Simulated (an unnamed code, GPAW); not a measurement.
## Al2S2 under honeycomb GeS, AB in an electric field

Wanted: the out-of-plane polarisability of Al2S2 under honeycomb GeS, AB.

Method: unnamed-code plane waves; layer without images along its normal, relaxation of atoms and in-plane cell, with D3(BJ) dispersion, in the first sound run; inputs show where later runs differ, in GPAW 26.7.0 and the unnamed code.

This is a report of a sequence of runs, with most program output left out.

## Step 1: Starting point

The cell holds 6 atoms: 3 S, 2 Al and 1 Ge. Cell: a = 3.531 Å, b = 3.531 Å, c = 24.770 Å, α = 90.0°, β = 90.0°, γ = 120.0°. Regions: layer 1: Al2S2, 4 atoms (2 S and 2 Al); layer 2: honeycomb GeS, 2 atoms (1 S and 1 Ge). Vacuum lies along c.

## Step 2: Relaxing the atoms

Forces are removed first; all later runs use this geometry.

The input, input.yaml:

```yaml
crystal:
  lattice:
    - [3.5312, 0.0, 0.0]
    - [-1.7656, 3.0581089058, 0.0]
    - [0.0, 0.0, 24.7700613851]
  atoms:
    - { symbol: S, position: [0.3333333333, 0.6666666667, 0.3229705359] }
    - { symbol: Al, position: [0.0, 0.0, 0.3631412354] }
    - { symbol: Al, position: [0.0, 0.0, 0.4608398225] }
    - { symbol: S, position: [0.3333333333, 0.6666666667, 0.501010522] }
    - { symbol: S, position: [0.0, 0.0, 0.622124473] }
    - { symbol: Ge, position: [0.6666666667, 0.3333333333, 0.6770294641] }
  periodic: [true, true, false]
kpoints:
  mp_grid: { grid: [9, 9, 1] }
hamiltonian:
  xc: pbe
  dispersion: d3bj
scf:
  occupations: { method: fermi_dirac, width: 0.05 }
relax:
  f_tol: 0.01
  max_steps: 90
  cell: {}
```

Launch:

```sh
$ dft run input.yaml --threads 4 --pin off --max-ram 8192MiB --backend cpu --events-out ev --progress --plain --runs-dir out
```

Elapsed: 14 s, on 4 threads of Intel Xeon 6975P-C (Granite Rapids), shared host; peak memory 0.75 GiB; 47 s of CPU time.

The steps of the relaxation:

```csv
step,energy less that of the first step (eV),largest force component (eV/Å),volume (Å³)
1,0.0000,0.8701,446.42
2,-0.1647,0.1331,442.79
3,-0.1682,0.0715,443.77
4,-0.1698,0.1514,443.49
5,-0.1711,0.0222,443.86
6,-0.1711,0.0005,443.93
7*,-0.1710,0.0005,443.93
```

Relaxation steps marked * repeat the geometry before them on a plane-wave basis chosen anew for their cell, so energy and pressure can jump there.

The run keeps the 6 symmetry operations that it works with, so distortions that break them were not tested.

```csv
cell as run,before,after,change
a (Å),3.531,3.521,-0.3 %
b (Å),3.531,3.521,-0.3 %
```

The atoms that moved most (Å, along periodic axes as changes of fractional coordinates times the final cell, across vacuum about the mean position):

```csv
atom,dx,dy,dz,length
S1,0.000,0.000,-0.262,0.262
S5,0.000,0.000,0.191,0.191
Ge6,0.000,0.000,0.174,0.174
Al2,0.000,0.000,-0.169,0.169
S4,0.000,0.000,0.078,0.078
Al3,0.000,0.000,-0.012,0.012
```

Final coordinates:

```cif
data_structure
_symmetry_space_group_name_H-M 'P 1'
_symmetry_Int_Tables_number 1
_cell_length_a 3.5213
_cell_length_b 3.5213
_cell_length_c 41.3401
_cell_angle_alpha 90.000
_cell_angle_beta 90.000
_cell_angle_gamma 120.000
_cell_volume 443.93
loop_
_atom_site_label
_atom_site_type_symbol
_atom_site_fract_x
_atom_site_fract_y
_atom_site_fract_z
_atom_site_occupancy
S1 S 0.33333 0.66667 0.18717 1
Al2 Al 0.00000 0.00000 0.21349 1
Al3 Al 0.00000 0.00000 0.27584 1
S4 S 0.33333 0.66667 0.30208 1
S5 S 0.00000 0.00000 0.37739 1
Ge6 Ge 0.66667 0.33333 0.40987 1
```

This step gave:

```yaml
free_energy: -8081.4752 eV
gap_by_band_count: 1.894 eV
symmetry_operations: 6
```

The relaxation lowered the energy of the cell by 0.171 eV.

## Step 3: The slab's potential

The work function is the vacuum plateau of the electrostatic potential less the Fermi level; a dipole layer lets the two faces have plateaus of their own.

This step: GPAW, PAW setups; slab in vacuum (GPAW 26.7.0).

The cell differs from the one that the last finished run ended in (c 41.340 → 25.207 Å).

The input, run.py:

```python
import json
import numpy as np
from ase import Atoms
from gpaw import GPAW, PW

slab = Atoms(
    ['S', 'Al', 'Al', 'S', 'S', 'Ge'],
    positions=[
        [-0.00000, 2.03304, 8.00000],
        [-0.00000, 0.00000, 9.08814],
        [-0.00000, 0.00000, 11.66569],
        [-0.00000, 2.03304, 12.75050],
        [-0.00000, 0.00000, 15.86377],
        [1.76066, 1.01652, 17.20658]],
    cell=[[3.52133, -0.0, 0.0], [-1.76066, 3.04956, -0.0], [0.0, -0.0, 25.2066]],
    pbc=[True, True, False])

slab.calc = GPAW(mode=PW(400), xc='PBE', kpts={'size': (9, 9, 1), 'gamma': True},
                 occupations={'name': 'fermi-dirac', 'width': 0.05}, nbands='200%',
                 convergence={'density': 1e-05}, maxiter=200,
                 poissonsolver={'dipolelayer': 'xy'},
                 symmetry={'tolerance': 1e-3}, txt='slab.txt')
result = {}
energy = slab.get_potential_energy()
fermi = slab.calc.get_fermi_level()
v = slab.calc.get_electrostatic_potential().mean((0, 1)) - fermi
n = slab.calc.get_pseudo_density().mean((0, 1))
L = slab.cell[2, 2]
z = np.arange(len(v)) * L / len(v)
low, high = slab.positions[:, 2].min(), slab.positions[:, 2].max()
below, above = np.interp([low - 5.8, high + 5.8], z, v)
slopes = [np.interp(x, z, np.gradient(v, z)) for x in (low - 5.8, high + 5.8)]
eps = np.array([[slab.calc.get_eigenvalues(k, s) for k in range(len(slab.calc.get_ibz_k_points()))]
                for s in range(slab.calc.get_number_of_spins())]) - fermi
top, bottom = eps[eps < 0].max(), eps[eps > 0].min()
dipole = slab.get_dipole_moment()[2]
print(f'energy {energy:.4f} eV, Fermi level {fermi:.4f} eV, dipole {dipole:.5f} e A')
print(f'potential 5.8 A off the faces, from the Fermi level: lower {below:.4f} eV, upper {above:.4f} eV')
print(f'slope of the potential there: lower {slopes[0]:.5f}, upper {slopes[1]:.5f} eV/A')
print(f'nearest levels on the mesh: {top:.4f} and {bottom:.4f} eV')
print('magnetic moment', round(slab.get_magnetic_moment(), 3))
result.update(energy=energy, fermi=fermi, dipole=dipole, below=below, above=above, slopes=slopes, edges=[top, bottom],
              z=z.tolist(), v=v.tolist(), n=n.tolist(), positions=slab.positions.tolist(),
              forces=slab.get_forces(apply_constraint=False).tolist(), moments=slab.get_magnetic_moments().tolist())
json.dump(result, open('result.json', 'w'))
```

Launch:

```sh
$ OMP_NUM_THREADS=1 OPENBLAS_NUM_THREADS=1 python run.py
```

This step gave:

| Item | Value |
| --- | --- |
| dipole along the normal | 0.04225 e·Å |
| levels nearest the Fermi level on the mesh | -0.9564, 0.9300 eV from the Fermi level |
| upper work function | 4.419 eV |
| lower work function | 5.118 eV |
| upper ionisation energy | 5.375 eV |

Table of electrostatic potential energy of an electron (without an applied field's), less the Fermi level, planar mean by z:

| z (Å) | electrostatic potential energy of an electron (without an applied field's), less the Fermi level, planar mean (eV) |
| --- | --- |
| 0.0 | 4.77 |
| 0.5 | 5.12 |
| 1.0 | 5.12 |
| 1.5 | 5.12 |
| 2.0 | 5.12 |
| 2.5 | 5.12 |
| 3.0 | 5.12 |
| 3.5 | 5.12 |
| 4.0 | 5.12 |
| 4.5 | 5.12 |
| 5.0 | 5.11 |
| 5.5 | 5.10 |
| 6.0 | 5.03 |
| 6.5 | 4.71 |
| 7.0 | 3.17 |
| 7.5 | -3.52 |
| 8.0 | -16.3 |
| 8.5 | -9.53 |
| 9.0 | -10.4 |
| 9.5 | -5.65 |
| 10.0 | 0.525 |
| 10.5 | 1.80 |
| 11.0 | -1.95 |
| 11.5 | -9.21 |
| 12.0 | -9.41 |
| 12.5 | -13.5 |
| 13.0 | -10.8 |
| 13.5 | 0.873 |
| 14.0 | 4.10 |
| 14.5 | 4.35 |
| 15.0 | 2.23 |
| 15.5 | -6.91 |
| 16.0 | -14.4 |
| 16.5 | -6.56 |
| 17.0 | -13.0 |
| 17.5 | -10.3 |
| 18.0 | -0.467 |
| 18.5 | 3.05 |
| 19.0 | 4.05 |
| 19.5 | 4.32 |
| 20.0 | 4.39 |
| 20.5 | 4.41 |
| 21.0 | 4.42 |
| 21.5 | 4.42 |
| 22.0 | 4.42 |
| 22.5 | 4.42 |
| 23.0 | 4.42 |
| 23.5 | 4.42 |
| 24.0 | 4.42 |
| 24.5 | 4.42 |
| 25.0 | 4.56 |

Table of pseudo valence density, planar mean by z:

| z (Å) | pseudo valence density, planar mean (e/Å³) |
| --- | --- |
| 4 | 1.3e-5 |
| 5 | 2.1e-4 |
| 6 | 0.00474 |
| 7 | 0.104 |
| 8 | 0.359 |
| 9 | 0.188 |
| 10 | 0.113 |
| 11 | 0.119 |
| 12 | 0.308 |
| 13 | 0.362 |
| 14 | 0.0572 |
| 15 | 0.149 |
| 16 | 0.373 |
| 17 | 0.163 |
| 18 | 0.156 |
| 19 | 0.0145 |
| 20 | 0.00104 |
| 21 | 7.9e-5 |
| 22 | 3.9e-6 |

Force by atom:

```
atom  x (eV/Å)  y (eV/Å)  z (eV/Å)   size
  S1     0.000     0.000    -0.116  0.116
 Al2     0.000     0.000    -0.038  0.038
 Al3     0.000     0.000    -0.017  0.017
  S4     0.000     0.000     0.025  0.025
  S5     0.000     0.000     0.056  0.056
 Ge6     0.000     0.000     0.091  0.091
```

The layer is gapped, so the Fermi level lies somewhere inside the gap, set by smearing and numerics, and these work functions are no property of the material; the band edges below the vacuum level are. The potential is flat to 1.3e-4 eV/Å where it is read, so the vacuum is wide enough. The geometry is the other program's minimum (found with a dispersion term); here the largest force on a free atom is 0.12 eV/Å.

## Step 4: Field on

A uniform field along the normal polarises the slab; the atoms stay fixed, so this is the electronic response alone.

Changes to run.py since step 3:

```diff
@@ -4,2 +4,3 @@
 from gpaw import GPAW, PW
+from gpaw.external import ConstantElectricField
 
@@ -21,2 +22,3 @@
                  poissonsolver={'dipolelayer': 'xy'},
+                 external=ConstantElectricField(-0.2, [0, 0, 1]),
                  symmetry={'tolerance': 1e-3}, txt='slab.txt')
```

Numbers from this step:

```yaml
dipole_along_the_normal: -0.07890 e·Å
levels_nearest_the_fermi_level_on_the_mesh: -0.9270, 0.8873 eV from the Fermi level
potential_below_the_slab_the_applied_field_s_own_ramp_left_out: 4.156 eV from the Fermi level
potential_above_the_slab_the_applied_field_s_own_ramp_left_out: 5.486 eV from the Fermi level
```

Table of electrostatic potential energy of an electron (without an applied field's), less the Fermi level, planar mean by z:

z (Å), electrostatic potential energy of an electron (without an applied field's), less the Fermi level, planar mean (eV) and a bar from the least value:
```
      0.0        4.8 #############################
      0.5        4.2 ############################
      1.0        4.2 ############################
      1.5        4.2 ############################
      2.0        4.2 ############################
      2.5        4.2 ############################
      3.0        4.2 ############################
      3.5        4.2 ############################
      4.0        4.2 ############################
      4.5        4.2 ############################
      5.0        4.2 ############################
      5.5        4.1 ############################
      6.0        4.1 ############################
      6.5        3.8 ############################
      7.0        2.3 ##########################
      7.5       -4.4 #################
      8.0      -17.0 
      8.5      -10.2 #########
      9.0      -11.0 ########
      9.5       -6.1 ###############
     10.0        0.1 #######################
     10.5        1.5 #########################
     11.0       -2.2 ####################
     11.5       -9.3 ##########
     12.0       -9.5 ##########
     12.5      -13.4 #####
     13.0      -10.7 ########
     13.5        1.1 ########################
     14.0        4.4 #############################
     14.5        4.7 #############################
     15.0        2.6 ##########################
     15.5       -6.5 ##############
     16.0      -13.9 ####
     16.5       -5.9 ###############
     17.0      -12.3 ######
     17.5       -9.5 ##########
     18.0        0.5 #######################
     18.5        4.0 ############################
     19.0        5.1 #############################
     19.5        5.4 ##############################
     20.0        5.5 ##############################
     20.5        5.5 ##############################
     21.0        5.5 ##############################
     21.5        5.5 ##############################
     22.0        5.5 ##############################
     22.5        5.5 ##############################
     23.0        5.5 ##############################
     23.5        5.5 ##############################
     24.0        5.5 ##############################
     24.5        5.5 ##############################
     25.0        5.2 ##############################
```

Force by atom:

```csv
atom,x (eV/Å),y (eV/Å),z (eV/Å),size
S1,0.0000,0.0000,-0.0743,0.0743
Al2,0.0000,0.0000,-0.0828,0.0828
Al3,0.0000,0.0000,-0.0574,0.0574
S4,0.0000,0.0000,0.0702,0.0702
S5,0.0000,0.0000,0.0813,0.0813
Ge6,0.0000,0.0000,0.0620,0.0620
```

The dipole is now -0.0789 e Å, against 0.042 in the run without a field.

## Step 5: In a field

Changes to run.py since step 4:

```diff
@@ -22,3 +22,3 @@
                  poissonsolver={'dipolelayer': 'xy'},
-                 external=ConstantElectricField(-0.2, [0, 0, 1]),
+                 external=ConstantElectricField(-0.1, [0, 0, 1]),
                  symmetry={'tolerance': 1e-3}, txt='slab.txt')
```

Numbers from this step:

* dipole along the normal: -0.01864 e·Å
* levels nearest the Fermi level on the mesh: -0.9527, 0.9168 eV from the Fermi level
* potential below the slab, the applied field's own ramp left out: 4.632 eV from the Fermi level
* potential above the slab, the applied field's own ramp left out: 4.946 eV from the Fermi level

The electrostatic potential energy of an electron (without an applied field's), less the Fermi level, planar mean oscillates, so the rows of the table below give means over windows of 1 Å about each position, cut where the curve ends. Its maxima inside the range that stand out by 2 % of the span (Å: eV): 8.6: -9.33, 10.4: 1.78, 12.1: -9.13, 14.3: 4.61, 16.5: -6.22. Its minima: 8.0: -16.7, 9.0: -10.8, 11.8: -10.5, 12.7: -16.5, 15.9: -15.4, 17.2: -14.5.

Table of electrostatic potential energy of an electron (without an applied field's), less the Fermi level, planar mean by z; means over each step:

| z (Å) | electrostatic potential energy of an electron (without an applied field's), less the Fermi level, planar mean (eV) |
| --- | --- |
| 0 | 4.69 |
| 1 | 4.63 |
| 2 | 4.63 |
| 3 | 4.63 |
| 4 | 4.63 |
| 5 | 4.63 |
| 6 | 4.51 |
| 7 | 1.87 |
| 8 | -12.3 |
| 9 | -9.47 |
| 10 | -0.535 |
| 11 | -2.76 |
| 12 | -10.2 |
| 13 | -9.33 |
| 14 | 3.76 |
| 15 | 1.22 |
| 16 | -10.9 |
| 17 | -10.9 |
| 18 | -1.14 |
| 19 | 4.44 |
| 20 | 4.91 |
| 21 | 4.94 |
| 22 | 4.95 |
| 23 | 4.95 |
| 24 | 4.95 |
| 25 | 4.92 |

Force by atom:

```
atom  x (eV/Å)  y (eV/Å)  z (eV/Å)    size
  S1    0.0000    0.0000   -0.0950  0.0950
 Al2    0.0000    0.0000   -0.0604  0.0604
 Al3    0.0000    0.0000   -0.0374  0.0374
  S4    0.0000    0.0000    0.0477  0.0477
  S5    0.0000    0.0000    0.0684  0.0684
 Ge6    0.0000    0.0000    0.0761  0.0761
```

The dipole is now -0.0186 e Å, against 0.042 in the run without a field.

## Step 6: Field on

Changes to run.py since step 5:

```diff
@@ -22,3 +22,3 @@
                  poissonsolver={'dipolelayer': 'xy'},
-                 external=ConstantElectricField(-0.1, [0, 0, 1]),
+                 external=ConstantElectricField(-0.05, [0, 0, 1]),
                  symmetry={'tolerance': 1e-3}, txt='slab.txt')
```

## Step 7: Field on

Changes to run.py since step 6:

```diff
@@ -22,3 +22,3 @@
                  poissonsolver={'dipolelayer': 'xy'},
-                 external=ConstantElectricField(-0.05, [0, 0, 1]),
+                 external=ConstantElectricField(0.05, [0, 0, 1]),
                  symmetry={'tolerance': 1e-3}, txt='slab.txt')
```

The electrostatic potential energy of an electron (without an applied field's), less the Fermi level, planar mean oscillates, so the rows of the table below give means over windows of 1 Å about each position, cut where the curve ends. Its maxima inside the range that stand out by 2 % of the span (Å: eV): 1.6: 5.36, 8.6: -8.84, 10.4: 2.04, 12.1: -9.10, 14.3: 4.39, 16.5: -6.69. Its minima: 8.0: -16.1, 9.0: -10.4, 11.8: -10.5, 12.7: -16.5, 15.9: -15.7, 17.2: -15.1.

Electrostatic potential energy of an electron (without an applied field's), less the Fermi level, planar mean against z; means over each step:

| z (Å) | electrostatic potential energy of an electron (without an applied field's), less the Fermi level, planar mean (eV) |
| --- | --- |
| 0 | 5.14 |
| 1 | 5.36 |
| 2 | 5.36 |
| 3 | 5.36 |
| 4 | 5.36 |
| 5 | 5.36 |
| 6 | 5.24 |
| 7 | 2.56 |
| 8 | -11.7 |
| 9 | -9.03 |
| 10 | -0.226 |
| 11 | -2.58 |
| 12 | -10.1 |
| 13 | -9.43 |
| 14 | 3.56 |
| 15 | 0.946 |
| 16 | -11.3 |
| 17 | -11.4 |
| 18 | -1.83 |
| 19 | 3.68 |
| 20 | 4.12 |
| 21 | 4.16 |
| 22 | 4.16 |
| 23 | 4.16 |
| 24 | 4.16 |
| 25 | 4.26 |

## Step 8: Field on

Changes to run.py since step 7:

```diff
@@ -22,3 +22,3 @@
                  poissonsolver={'dipolelayer': 'xy'},
-                 external=ConstantElectricField(0.05, [0, 0, 1]),
+                 external=ConstantElectricField(0.1, [0, 0, 1]),
                  symmetry={'tolerance': 1e-3}, txt='slab.txt')
```

The dipole is now 0.102 e Å, against 0.042 in the run without a field.

## Step 9: Field on

Changes to run.py since step 8:

```diff
@@ -22,3 +22,3 @@
                  poissonsolver={'dipolelayer': 'xy'},
-                 external=ConstantElectricField(0.1, [0, 0, 1]),
+                 external=ConstantElectricField(0.2, [0, 0, 1]),
                  symmetry={'tolerance': 1e-3}, txt='slab.txt')
```

(Part 1 of 2 ends here.)

[Logs are printed without paths, hosts, clocks, repeated set-up lines and the standing remarks that a program may print on its own settings, such as how far it seeks lower states.]

[Hosts, paths, dates, database ids (printed as entryN), source tags and the programs' standing remarks are cut or masked in the printed files.]
